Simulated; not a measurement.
# Calculated records

```xyz
8
Lattice="4.836 0.000 0.000 0.000 3.039 5.206 0.000 -3.039 5.206" Properties=species:S:1:pos:R:3 pbc="T T T" subject="Mg2CrCd4Ga: relaxing a made-up structure" method="DFT, PBEsol, plane-wave PAW, files of the set soft_1, scalar-relativistic, ferromagnetic start, cell and ions relaxed at zero pressure; PAW set soft_1 (and 1 further level or step)" program="unnamed code" settings_of_one_run="cutoff 420 eV, 6×5×5 k-mesh, Fermi-Dirac occupations, smearing width 0.05 eV, collinear spin, PAW set soft 1, starting moments 0 0 0 0 0 3 0 0 μB" cost="2 runs, 4.8 min in all on 4 threads of Arm Neoverse V1, shared host (the runs of this entry)" notes="The run is spin-polarised, with a total moment of 3.83 μB a cell (absolute 4.29). Bands cross the Fermi level, so it is a metal or semimetal at this level." space_group_relaxed="Amm2" conventional_cell="a = 4.836, b = 6.079, c = 10.412 Å; α = 90.0°, β = 90.0°, γ = 90.0°" volume_per_atom="19.13 Å³ (guess 20.58)" total_moment="3.83 μB in the cell of 8 atoms"
Cd    2.418    1.525    4.291
Cd    2.418   -1.525    4.291
Cd    0.000    1.520    6.072
Cd    0.000   -1.520    6.072
Ga    2.418    0.000    7.039
Cr    0.000    0.000    8.619
Mg    2.418    0.000    1.678
Mg    0.000    0.000    3.507
```

[Logs are printed without paths, hosts, clocks, repeated set-up lines and the standing remarks that a program may print on its own settings, such as how far it seeks lower states.]

[Hosts, paths, dates, database ids (printed as entryN), source tags and the programs' standing remarks are cut or masked in the printed files.]
